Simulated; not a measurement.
# Sr on Ag(111): change of the work function, part 2 of 4

Aim: the work function of Ag(111) at several coverages of Sr (fcc site), and the dipole that each adsorbate carries.

Plane-wave DFT, PBE, built-in PAW (the session's first sound run).

So far, work function, upper face (eV): step 2 (the clean slab) 4.47.

**3. Adsorbate added, k-mesh 4×4×1, coverage 0.111 ML**

System of this step: Sr/Ag(111). The cell holds 37 atoms: 36 Ag and 1 Sr. Cell: a = 8.676 Å, b = 8.676 Å, c = 28.317 Å, α = 90.0°, β = 90.0°, γ = 60.0°. Vacuum lies along c.

The clean slab as it ended is repeated in the plane and the adsorbate is set on one face; the cell's size fixes the coverage, and the k-mesh shrinks with it to keep the sampling density about even. Adsorbate and upper layers relax, since the dipole depends on the height.

input.yaml

```yaml
crystal:
  lattice:
    - [8.6762002052, 1.0e-10, 0.0]
    - [4.3381001025, 7.5138097861, 0.0]
    - [0.0, 0.0, 28.316694211]
  atoms:
    - { symbol: Ag, position: [0.0, 0.0, 0.3178337108] }
    - { symbol: Ag, position: [0.1111111111, 0.1111111111, 0.4012248929] }
    - { symbol: Ag, position: [0.2222222222, 0.2222222222, 0.4855808001] }
    - { symbol: Ag, position: [0.0, 0.0, 0.5707319201] }
    - { symbol: Ag, position: [0.0, 0.3333333333, 0.3178337108] }
    - { symbol: Ag, position: [0.1111111111, 0.4444444444, 0.4012248929] }
    - { symbol: Ag, position: [0.2222222222, 0.5555555556, 0.4855808001] }
    - { symbol: Ag, position: [0.0, 0.3333333333, 0.5707319201] }
    - { symbol: Ag, position: [0.0, 0.6666666667, 0.3178337108] }
    - { symbol: Ag, position: [0.1111111111, 0.7777777778, 0.4012248929] }
    - { symbol: Ag, position: [0.2222222222, 0.8888888889, 0.4855808001] }
    - { symbol: Ag, position: [0.0, 0.6666666667, 0.5707319201] }
    - { symbol: Ag, position: [0.3333333333, 0.0, 0.3178337108] }
    - { symbol: Ag, position: [0.4444444444, 0.1111111111, 0.4012248929] }
    - { symbol: Ag, position: [0.5555555556, 0.2222222222, 0.4855808001] }
    - { symbol: Ag, position: [0.3333333333, 0.0, 0.5707319201] }
    - { symbol: Ag, position: [0.3333333333, 0.3333333333, 0.3178337108] }
    - { symbol: Ag, position: [0.4444444444, 0.4444444444, 0.4012248929] }
    - { symbol: Ag, position: [0.5555555556, 0.5555555556, 0.4855808001] }
    - { symbol: Ag, position: [0.3333333333, 0.3333333333, 0.5707319201] }
    - { symbol: Ag, position: [0.3333333333, 0.6666666667, 0.3178337108] }
    - { symbol: Ag, position: [0.4444444444, 0.7777777778, 0.4012248929] }
    - { symbol: Ag, position: [0.5555555556, 0.8888888889, 0.4855808001] }
    - { symbol: Ag, position: [0.3333333333, 0.6666666667, 0.5707319201] }
    - { symbol: Ag, position: [0.6666666667, 0.0, 0.3178337108] }
    - { symbol: Ag, position: [0.7777777778, 0.1111111111, 0.4012248929] }
    - { symbol: Ag, position: [0.8888888889, 0.2222222222, 0.4855808001] }
    - { symbol: Ag, position: [0.6666666667, 0.0, 0.5707319201] }
    - { symbol: Ag, position: [0.6666666667, 0.3333333333, 0.3178337108] }
    - { symbol: Ag, position: [0.7777777778, 0.4444444444, 0.4012248929] }
    - { symbol: Ag, position: [0.8888888889, 0.5555555556, 0.4855808001] }
    - { symbol: Ag, position: [0.6666666667, 0.3333333333, 0.5707319201] }
    - { symbol: Ag, position: [0.6666666667, 0.6666666667, 0.3178337108] }
    - { symbol: Ag, position: [0.7777777778, 0.7777777778, 0.4012248929] }
    - { symbol: Ag, position: [0.8888888889, 0.8888888889, 0.4855808001] }
    - { symbol: Ag, position: [0.6666666667, 0.6666666667, 0.5707319201] }
    - { symbol: Sr, position: [0.1111111111, 0.1111111111, 0.6821662892] }
kpoints:
  mp_grid: { grid: [4, 4, 1] }
hamiltonian:
  xc: pbe
scf:
  occupations: { method: fermi_dirac, width: 0.1 }
  convergence: { dr2_threshold: 1.0e-08 }
efield:
  axis: 3
  dipole_correction: true
  ramp_position: 0.97
  ramp_width: 0.06
relax:
  f_tol: 0.02
  max_steps: 60
  constraints:
    - { sites: [0, 1, 4, 5, 8, 9, 12, 13, 16, 17, 20, 21, 24, 25, 28, 29, 32, 33] }
output:
  bader: true
  write_potential: true
  write_density: true
  volumetric_format: npy
```

Started as:

```sh
$ dft run input.yaml --threads 4 --pin off --max-ram 12288MiB --backend cpu --events-out ev --progress --plain --runs-dir out
```

Numbers of over 12 decimals in the logs are rounded to 6 here.

What it wrote:

```text
[...]
Crystal: 37 atoms, lattice volume = 1846.003 Å³
Basis set: ecut = 420 eV, 36161 PW (Γ), exchange–correlation on 120×120×384 points (8 copies of the dense FFT grid, shifted against one another)
Bands: 417, of which v1, the nominal top of the filled ones, is band 347 counted from 1 (346 counted from 0)
Symmetry: 6 space group operations
[...]
k-points: 4 of 16 (time reversal used)
[...]
SCF iter   1: F=—  HF=-276798.328489 eV  |F-HF|=—  |Δ(HF+E_count)|=         —  Δρ=2.54e-3  dr2=5.58e0  ethr=1.77e-3  p=0.962 e·Å  D=9.43e-2 V/Å  ΔV_dip=-2.67 eV  dr2_dipole=4.41e0  V_vac-E_F(+/−)=1.88/4.54 eV  ⟨swp⟩=9.0  Hψ=7033  notcnv=0  defer=79
[...]
SCF iter  11: F=-276798.097770 eV  HF=-276798.097770 eV  |F-HF|=1.27e-8  |Δ(HF+E_count)|=   3.37e-8  Δρ=5.50e-7  dr2=8.83e-9  ethr=1.44e-12  p=0.655 e·Å  D=6.42e-2 V/Å  ΔV_dip=-1.82 eV  dr2_dipole=4.88e-11  V_vac-E_F(+/−)=2.62/4.44 eV  ⟨swp⟩=8.0  Hψ=11920  notcnv=0
SCF 1 converged in 11 iterations: F = -276798.097770 eV  dr2 = 8.83e-9
[...]
relax step   1: F+E_penalty+E_count = -276798.09777038 eV  Δ(F+E_penalty+E_count) = +0.000e0 eV  max|allowed force component| = 1.004e0 eV/Å  Δτ_max = 0.0000 Å  (11 SCF iters, accepted)
[...]
SCF iter  10: F=-276798.272181 eV  HF=-276798.272181 eV  |F-HF|=4.66e-9  |Δ(HF+E_count)|=   1.78e-8  Δρ=3.58e-7  dr2=5.75e-9  ethr=1.44e-12  p=0.686 e·Å  D=6.72e-2 V/Å  ΔV_dip=-1.90 eV  dr2_dipole=1.05e-10  V_vac-E_F(+/−)=2.53/4.44 eV  ⟨swp⟩=10.0  Hψ=10765  notcnv=0
SCF 2 converged in 10 iterations: F = -276798.272181 eV  dr2 = 5.75e-9
[...]
relax step   2: F+E_penalty+E_count = -276798.27218097 eV  Δ(F+E_penalty+E_count) = -1.744e-1 eV  max|allowed force component| = 9.243e-1 eV/Å  Δτ_max = 0.1939 Å  (10 SCF iters, accepted)
SCF iter   1: F=—  HF=-276798.449394 eV  |F-HF|=—  |Δ(HF+E_count)|=         —  Δρ=1.06e-3  dr2=4.78e-2  ethr=5.63e-5  p=0.686 e·Å  D=6.72e-2 V/Å  ΔV_dip=-1.90 eV  dr2_dipole=3.46e-6  V_vac-E_F(+/−)=2.54/4.44 eV  ⟨swp⟩=8.8  Hψ=6494  notcnv=0  defer=150
[...]
SCF iter  10: F=-276798.442158 eV  HF=-276798.442158 eV  |F-HF|=1.34e-9  |Δ(HF+E_count)|=   1.11e-9  Δρ=2.95e-7  dr2=2.33e-9  ethr=1.44e-12  p=0.727 e·Å  D=7.13e-2 V/Å  ΔV_dip=-2.02 eV  dr2_dipole=5.03e-12  V_vac-E_F(+/−)=2.41/4.43 eV  ⟨swp⟩=9.0  Hψ=9712  notcnv=0
SCF 3 converged in 10 iterations: F = -276798.442158 eV  dr2 = 2.33e-9
relax step   3: F+E_penalty+E_count = -276798.44215848 eV  Δ(F+E_penalty+E_count) = -1.700e-1 eV  max|allowed force component| = 5.480e-1 eV/Å  Δτ_max = 0.1950 Å  (10 SCF iters, accepted)
[...]
relax step   4: F+E_penalty+E_count = -276798.50842373 eV  Δ(F+E_penalty+E_count) = -6.627e-2 eV  max|allowed force component| = 8.316e-2 eV/Å  Δτ_max = 0.1948 Å  (10 SCF iters, accepted)
SCF iter   1: F=—  HF=-276798.525673 eV  |F-HF|=—  |Δ(HF+E_count)|=         —  Δρ=1.02e-3  dr2=2.22e-2  ethr=3.42e-5  p=0.752 e·Å  D=7.37e-2 V/Å  ΔV_dip=-2.09 eV  dr2_dipole=4.35e-4  V_vac-E_F(+/−)=2.33/4.42 eV  ⟨swp⟩=5.5  Hψ=4273  notcnv=0  defer=165
[...]
SCF iter  10: F=-276798.521171 eV  HF=-276798.521171 eV  |F-HF|=4.95e-9  |Δ(HF+E_count)|=   2.81e-8  Δρ=3.42e-7  dr2=3.10e-9  ethr=1.44e-12  p=0.751 e·Å  D=7.36e-2 V/Å  ΔV_dip=-2.08 eV  dr2_dipole=4.55e-10  V_vac-E_F(+/−)=2.33/4.42 eV  ⟨swp⟩=9.8  Hψ=10832  notcnv=0
SCF 5 converged in 10 iterations: F = -276798.521171 eV  dr2 = 3.10e-9
relax step   5: F+E_penalty+E_count = -276798.52117057 eV  Δ(F+E_penalty+E_count) = -1.275e-2 eV  max|allowed force component| = 1.100e-2 eV/Å  Δτ_max = 0.0730 Å  (10 SCF iters, accepted)
NSCF: frozen V_eff on 4 k-points
[...]
WARN: The output density's exchange-correlation potential varies sharply where the density is thin. Do not read a vacuum level from v_tot or v_xc, or from such a field of the output density. On a cell that repeats whose density bears no net charge and no dipole along the vacuum's axis use v_es (v_loc + v_h of the components); under efield.dipole_correction with no amplitude use v_es + v_field, which holds any externa [...]
SCF converged after 10 iterations
Free energy (F): -276798.521171 eV
[...]
Internal energy: -276798.061099 eV  (E = F + TS)
E sigma→0 (E₀):  -276798.291135 eV
Entropy (-TS):   -0.460072 eV (-12.434 meV/atom)
Fermi energy:    3.833833 eV
Dipole field:    D = 0.073583 V/Å  (p = 0.750670 e·Å, saw-weighted, corrected)
Work function:   Φ+ = 2.3315 eV   Φ− = 4.4151 eV
[...]
--- Forces (eV/Å), atoms counted from 1 ---
  atom   1  Ag    -0.00951084    -0.00549109    -0.14633258
  atom   2  Ag     0.00000000    -0.00000000     0.06797795
  atom   3  Ag     0.00731822     0.00422518    -0.00382731
  atom   4  Ag    -0.00874032    -0.00504622    -0.00534115
  atom   5  Ag    -0.00000000     0.01098217    -0.14633258
  atom   6  Ag     0.02781376     0.02360570     0.14610320
  atom   7  Ag    -0.00083710     0.00048330     0.00172714
  atom   8  Ag    -0.00000000     0.01009245    -0.00534115
  atom   9  Ag    -0.00427615     0.00246883    -0.13690975
  atom  10  Ag    -0.00653625    -0.03589027     0.14610320
  atom  11  Ag     0.00000000    -0.00845036    -0.00382731
  atom  12  Ag    -0.00952374     0.00549853     0.00130207
  atom  13  Ag     0.00951084    -0.00549109    -0.14633258
  atom  14  Ag     0.03435002     0.01228458     0.14610320
  atom  15  Ag     0.00000000    -0.00096660     0.00172714
  atom  16  Ag     0.00874032    -0.00504622    -0.00534115
  atom  17  Ag     0.00853898     0.00492998    -0.13079033
  atom  18  Ag     0.00000000     0.00000000     0.22527127
  atom  19  Ag     0.00083710     0.00048330     0.00172714
  atom  20  Ag     0.00157330     0.00090835    -0.00268372
  atom  21  Ag     0.00000000    -0.00985996    -0.13079033
  atom  22  Ag     0.00653625    -0.03589027     0.14610320
  atom  23  Ag    -0.00000974     0.00000562     0.00625343
  atom  24  Ag     0.00000000    -0.00181669    -0.00268372
  atom  25  Ag     0.00000000    -0.00493767    -0.13690975
  atom  26  Ag    -0.03435002     0.01228458     0.14610320
  atom  27  Ag    -0.00731822     0.00422518    -0.00382731
  atom  28  Ag     0.00000000    -0.01099707     0.00130207
  atom  29  Ag    -0.00853898     0.00492998    -0.13079033
  atom  30  Ag    -0.02781376     0.02360570     0.14610320
  atom  31  Ag     0.00000000    -0.00001125     0.00625343
  atom  32  Ag    -0.00157330     0.00090835    -0.00268372
  atom  33  Ag     0.00427615     0.00246883    -0.13690975
  atom  34  Ag     0.00000000     0.00000000     0.08394355
  atom  35  Ag     0.00000974     0.00000562     0.00625343
  atom  36  Ag     0.00952374     0.00549853     0.00130207
  atom  37  Sr    -0.00000000     0.00000000    -0.00398398
  max |Σ_I F_I| component: 2.14e-5 eV/Å
--- Band table (eV) ---
  k-point 0: bands = [... 343 lower, 2.2985, 3.1144, 3.1144, 3.1477, 3.2619, 3.2619, 3.3099, 3.6216, ... 66 higher]
  k-point 1: bands = [... 343 lower, 2.6710, 2.8222, 2.8770, 3.1603, 3.8632, 4.0485, 4.0562, 4.2783, ... 66 higher]
  k-point 2: bands = [... 343 lower, 3.5180, 3.5269, 3.5302, 3.8782, 4.1473, 4.1543, 4.1793, 4.1974, ... 66 higher]
  k-point 3: bands = [... 343 lower, 3.6778, 3.6983, 3.7716, 3.8735, 3.9589, 4.0380, 4.1540, 4.2766, ... 66 higher]
--- Relaxed structure (5 steps of the walk, 5 accepted, 0 SCFs on fresh bases) ---
  F+E_penalty+E_count = -276798.52117057 eV   max|allowed force component| = 1.100e-2 eV/Å
  atoms:
    - { symbol: Ag, position: [1.1111113280699718e-11, 1.1111113280699722e-11, 0.317834] }
    - { symbol: Ag, position: [0.111111, 0.111111, 0.4012248929] }
    - { symbol: Ag, position: [0.222579, 0.222579, 0.484980] }
    - { symbol: Ag, position: [-0.00200341, -0.00200341, 0.568793] }
    - { symbol: Ag, position: [1.1111112030448567e-11, 0.333333, 0.317834] }
    - { symbol: Ag, position: [0.111111, 0.444444, 0.4012248929] }
    - { symbol: Ag, position: [0.222964, 0.555185, 0.486832] }
    - { symbol: Ag, position: [-0.00200341, 0.337340, 0.568793] }
    - { symbol: Ag, position: [-2.2222168549745902e-11, 0.666667, 0.317834] }
    - { symbol: Ag, position: [0.111111, 0.777778, 0.4012248929] }
    - { symbol: Ag, position: [0.222579, 0.888176, 0.484980] }
    - { symbol: Ag, position: [0.000196806, 0.666568, 0.572045] }
    - { symbol: Ag, position: [0.333333, 1.1111113280699722e-11, 0.317834] }
    - { symbol: Ag, position: [0.444444, 0.111111, 0.4012248929] }
    - { symbol: Ag, position: [0.555185, 0.222964, 0.486832] }
    - { symbol: Ag, position: [0.337340, -0.00200341, 0.568793] }
    - { symbol: Ag, position: [0.333333, 0.333333, 0.317834] }
    - { symbol: Ag, position: [0.444444, 0.444444, 0.4012248929] }
    - { symbol: Ag, position: [0.555185, 0.555185, 0.486832] }
    - { symbol: Ag, position: [0.332374, 0.332374, 0.573448] }
    - { symbol: Ag, position: [0.333333, 0.666667, 0.317834] }
    - { symbol: Ag, position: [0.444444, 0.777778, 0.4012248929] }
    - { symbol: Ag, position: [0.556905, 0.888214, 0.485184] }
    - { symbol: Ag, position: [0.332374, 0.668585, 0.573448] }
    - { symbol: Ag, position: [0.666667, -2.2222204306928902e-11, 0.317834] }
    - { symbol: Ag, position: [0.777778, 0.111111, 0.4012248929] }
    - { symbol: Ag, position: [0.888176, 0.222579, 0.484980] }
    - { symbol: Ag, position: [0.666568, 0.000196806, 0.572045] }
    - { symbol: Ag, position: [0.666667, 0.333333, 0.317834] }
    - { symbol: Ag, position: [0.777778, 0.444444, 0.4012248929] }
    - { symbol: Ag, position: [0.888214, 0.556905, 0.485184] }
    - { symbol: Ag, position: [0.668585, 0.332374, 0.573448] }
    - { symbol: Ag, position: [0.666667, 0.666667, 0.317834] }
    - { symbol: Ag, position: [0.777778, 0.777778, 0.4012248929] }
    - { symbol: Ag, position: [0.888214, 0.888214, 0.485184] }
    - { symbol: Ag, position: [0.666568, 0.666568, 0.572045] }
    - { symbol: Sr, position: [0.111111, 0.111111, 0.658975] }
--- Bader charges: 37 sites ---
  site symbol  charge [e]  shift [e]
     0     Ag     -0.0145     0.0000
     1     Ag      0.0167     0.0000
     2     Ag      0.0021     0.0000
     3     Ag     -0.2506     0.0000
     4     Ag     -0.0145     0.0000
     5     Ag      0.0174     0.0000
     6     Ag      0.0120     0.0000
     7     Ag     -0.2506     0.0000
     8     Ag     -0.0166     0.0000
     9     Ag      0.0174     0.0000
    10     Ag      0.0021     0.0000
    11     Ag     -0.0487     0.0000
    12     Ag     -0.0145     0.0000
    13     Ag      0.0174     0.0000
    14     Ag      0.0120     0.0000
    15     Ag     -0.2506     0.0000
    16     Ag     -0.0155     0.0000
    17     Ag      0.0175     0.0000
    18     Ag      0.0120     0.0000
    19     Ag     -0.0884     0.0000
    20     Ag     -0.0155     0.0000
    21     Ag      0.0174     0.0000
    22     Ag      0.0016     0.0000
    23     Ag     -0.0884     0.0000
    24     Ag     -0.0166     0.0000
    25     Ag      0.0174     0.0000
    26     Ag      0.0021     0.0000
    27     Ag     -0.0487     0.0000
    28     Ag     -0.0155     0.0000
    29     Ag      0.0174     0.0000
    30     Ag      0.0016     0.0000
    31     Ag     -0.0884     0.0000
    32     Ag     -0.0166     0.0000
    33     Ag      0.0110     0.0000
    34     Ag      0.0016     0.0000
    35     Ag     -0.0487     0.0000
    36     Sr      1.1059     0.0000
  estimated error of the sums over rays = 2.9e-4 e
```

Elapsed: 12 min, on 4 threads of Intel Xeon Platinum 8259CL at 2.50GHz (Skylake/Cascade Lake), shared host; peak memory 8.5 GiB; 45 min of CPU time.

Step by step:

```csv
step,energy less that of the first step (eV),largest force component (eV/Å)
1,0.0000,1.0037
2,-0.1744,0.9243
3,-0.3444,0.5480
4,-0.4107,0.0832
5,-0.4234,0.0110
```

The run keeps the 6 symmetry operations that it works with, so distortions that break them were not tested.

The atoms that moved most (Å):

| atom | dx | dy | dz | length |
| --- | --- | --- | --- | --- |
| Sr37 | 0.000 | 0.000 | -0.657 | 0.657 |
| Ag20 | -0.012 | -0.007 | 0.077 | 0.078 |
| Ag24 | 0.000 | 0.014 | 0.077 | 0.078 |
| Ag32 | 0.012 | -0.007 | 0.077 | 0.078 |
| Ag4 | -0.026 | -0.015 | -0.055 | 0.063 |
| Ag16 | 0.026 | -0.015 | -0.055 | 0.063 |
| Ag8 | 0.000 | 0.030 | -0.055 | 0.063 |
| Ag12 | 0.001 | -0.001 | 0.037 | 0.037 |

Final coordinates:

```cif
data_structure
_symmetry_space_group_name_H-M 'P 1'
_symmetry_Int_Tables_number 1
_cell_length_a 8.6762
_cell_length_b 8.6762
_cell_length_c 28.3167
_cell_angle_alpha 90.000
_cell_angle_beta 90.000
_cell_angle_gamma 60.000
_cell_volume 1846.00
loop_
_atom_site_label
_atom_site_type_symbol
_atom_site_fract_x
_atom_site_fract_y
_atom_site_fract_z
_atom_site_occupancy
Ag1 Ag 0.00000 0.00000 0.31783 1
Ag2 Ag 0.11111 0.11111 0.40122 1
Ag3 Ag 0.22258 0.22258 0.48498 1
Ag4 Ag 0.99800 0.99800 0.56879 1
Ag5 Ag 0.00000 0.33333 0.31783 1
Ag6 Ag 0.11111 0.44444 0.40122 1
Ag7 Ag 0.22296 0.55518 0.48683 1
Ag8 Ag 0.99800 0.33734 0.56879 1
Ag9 Ag 0.00000 0.66667 0.31783 1
Ag10 Ag 0.11111 0.77778 0.40122 1
Ag11 Ag 0.22258 0.88818 0.48498 1
Ag12 Ag 0.00020 0.66657 0.57204 1
Ag13 Ag 0.33333 0.00000 0.31783 1
Ag14 Ag 0.44444 0.11111 0.40122 1
Ag15 Ag 0.55518 0.22296 0.48683 1
Ag16 Ag 0.33734 0.99800 0.56879 1
Ag17 Ag 0.33333 0.33333 0.31783 1
Ag18 Ag 0.44444 0.44444 0.40122 1
Ag19 Ag 0.55518 0.55518 0.48683 1
Ag20 Ag 0.33237 0.33237 0.57345 1
Ag21 Ag 0.33333 0.66667 0.31783 1
Ag22 Ag 0.44444 0.77778 0.40122 1
Ag23 Ag 0.55690 0.88821 0.48518 1
Ag24 Ag 0.33237 0.66859 0.57345 1
Ag25 Ag 0.66667 0.00000 0.31783 1
Ag26 Ag 0.77778 0.11111 0.40122 1
Ag27 Ag 0.88818 0.22258 0.48498 1
Ag28 Ag 0.66657 0.00020 0.57204 1
Ag29 Ag 0.66667 0.33333 0.31783 1
Ag30 Ag 0.77778 0.44444 0.40122 1
Ag31 Ag 0.88821 0.55690 0.48518 1
Ag32 Ag 0.66859 0.33237 0.57345 1
Ag33 Ag 0.66667 0.66667 0.31783 1
Ag34 Ag 0.77778 0.77778 0.40122 1
Ag35 Ag 0.88821 0.88821 0.48518 1
Ag36 Ag 0.66657 0.66657 0.57204 1
Sr37 Sr 0.11111 0.11111 0.65898 1
```

Numbers from this step:

* energy at zero smearing: -276798.2911 eV
* work function, upper face: 2.331 eV
* work function, lower face: 4.415 eV
* dipole along the normal: 0.7507 e·Å
* step between the vacuum levels: -2.084 eV

Running mean over 2.361 Å of the planar mean; the ramp of the sawtooth is left out. Table of electron's electrostatic potential energy less the Fermi level by z:

```csv
z (Å),electron's electrostatic potential energy less the Fermi level (eV)
4,4.41
5,4.41
6,4.34
7,3.44
8,-2.28
9,-5.89
10,-6.06
11,-6.08
12,-5.92
13,-5.87
14,-5.96
15,-5.59
16,-5.92
17,-4.04
18,0.192
19,0.646
20,1.47
21,2.18
22,2.30
23,2.32
24,2.33
25,2.33
```

The relaxation took 5 steps and lowered the energy by 0.42 eV; the largest force on the free atoms ends at 0.011 eV/Å.

The covered face has 2.33 eV, -2.14 eV against the clean one; the bare back face has moved by -0.03 eV, a measure of how thin the slab is.

(Part 2 of 4 ends here.)

[Logs are printed without paths, hosts, clocks, repeated set-up lines and the standing remarks that a program may print on its own settings, such as how far it seeks lower states.]

[Hosts, paths, dates, database ids (printed as entryN), source tags and the programs' standing remarks are cut or masked in the printed files.]

[Maps of the electrostatic potential energy from the program leave out the sawtooth potential of an applied field or a dipole correction, so their vacuum need not be flat; planar profiles and work functions include it.]
